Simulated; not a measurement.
```
! title: H-capped C nanocrystal (octahedron) (34 atoms) in motion
! method: Kohn-Sham DFT, RPBE+D4, PAW (set soft_2), plane waves
! program: unnamed code
! settings of one run: cutoff 420 eV, 1×1×1 k-mesh, Gaussian occupations, smearing width 0.05 eV, threads 4, repeats 1×1×1
! cost: 3 runs, 25 min in all on 4 threads of Arm Neoverse V2, shared host (the runs of this entry)
! notes: The program’s warnings: xc potential rough in thin density. The run spans 0.20 ps, too short for its means to be equilibrium values. Between filled and empty levels lie 5.02 eV (at Γ alone); a semilocal functional tends to put such gaps too low. The name gives the shape as built, which the classical minimisation can have changed.
! mean temperature, second half: 411.6 K
! temperature swing, second half: 52.05 K
! slope of the conserved energy against time, by least squares: 0.6099 meV/atom/ps
! free energy per atom: -113.4810 eV/atom
! r.m.s. force component: 0.9902 eV/Å
! spacing of highest filled and lowest empty level: 5.017 eV
! wall time of the 3 DFT runs: 25 min
CELL_PARAMETERS angstrom
15.71737 0.00000 0.00000
0.00000 15.71737 0.00000
0.00000 0.00000 15.71737
ATOMIC_POSITIONS crystal
C 0.40076 0.41044 0.43447
C 0.35230 0.47032 0.49414
C 0.41896 0.53098 0.53574
C 0.47085 0.35489 0.48772
C 0.53175 0.42198 0.52641
C 0.45196 0.46302 0.36983
C 0.51170 0.52517 0.40892
C 0.47674 0.48072 0.58972
C 0.54753 0.53344 0.63563
C 0.47069 0.58462 0.47262
C 0.54044 0.64381 0.51776
C 0.57660 0.47293 0.45526
C 0.64660 0.52364 0.50073
C 0.60171 0.58601 0.57000
H 0.35634 0.37256 0.39859
H 0.31521 0.43564 0.54616
H 0.30984 0.51367 0.46338
H 0.37626 0.56810 0.57389
H 0.50122 0.31206 0.43921
H 0.44146 0.31025 0.54113
H 0.58022 0.39426 0.56700
H 0.39724 0.50335 0.32763
H 0.48257 0.41699 0.32473
H 0.54393 0.56548 0.36168
H 0.44905 0.43642 0.63835
H 0.59367 0.48602 0.66638
H 0.52239 0.57378 0.68733
H 0.42668 0.62762 0.43799
H 0.49850 0.69019 0.54581
H 0.57948 0.67637 0.47046
H 0.60946 0.43437 0.40889
H 0.68339 0.47812 0.54682
H 0.69438 0.56223 0.46943
H 0.65547 0.61894 0.59754
```

[Logs are printed without paths, hosts, clocks, repeated set-up lines and the standing remarks that a program may print on its own settings, such as how far it seeks lower states.]

[Hosts, paths, dates, database ids (printed as entryN), source tags and the programs' standing remarks are cut or masked in the printed files.]
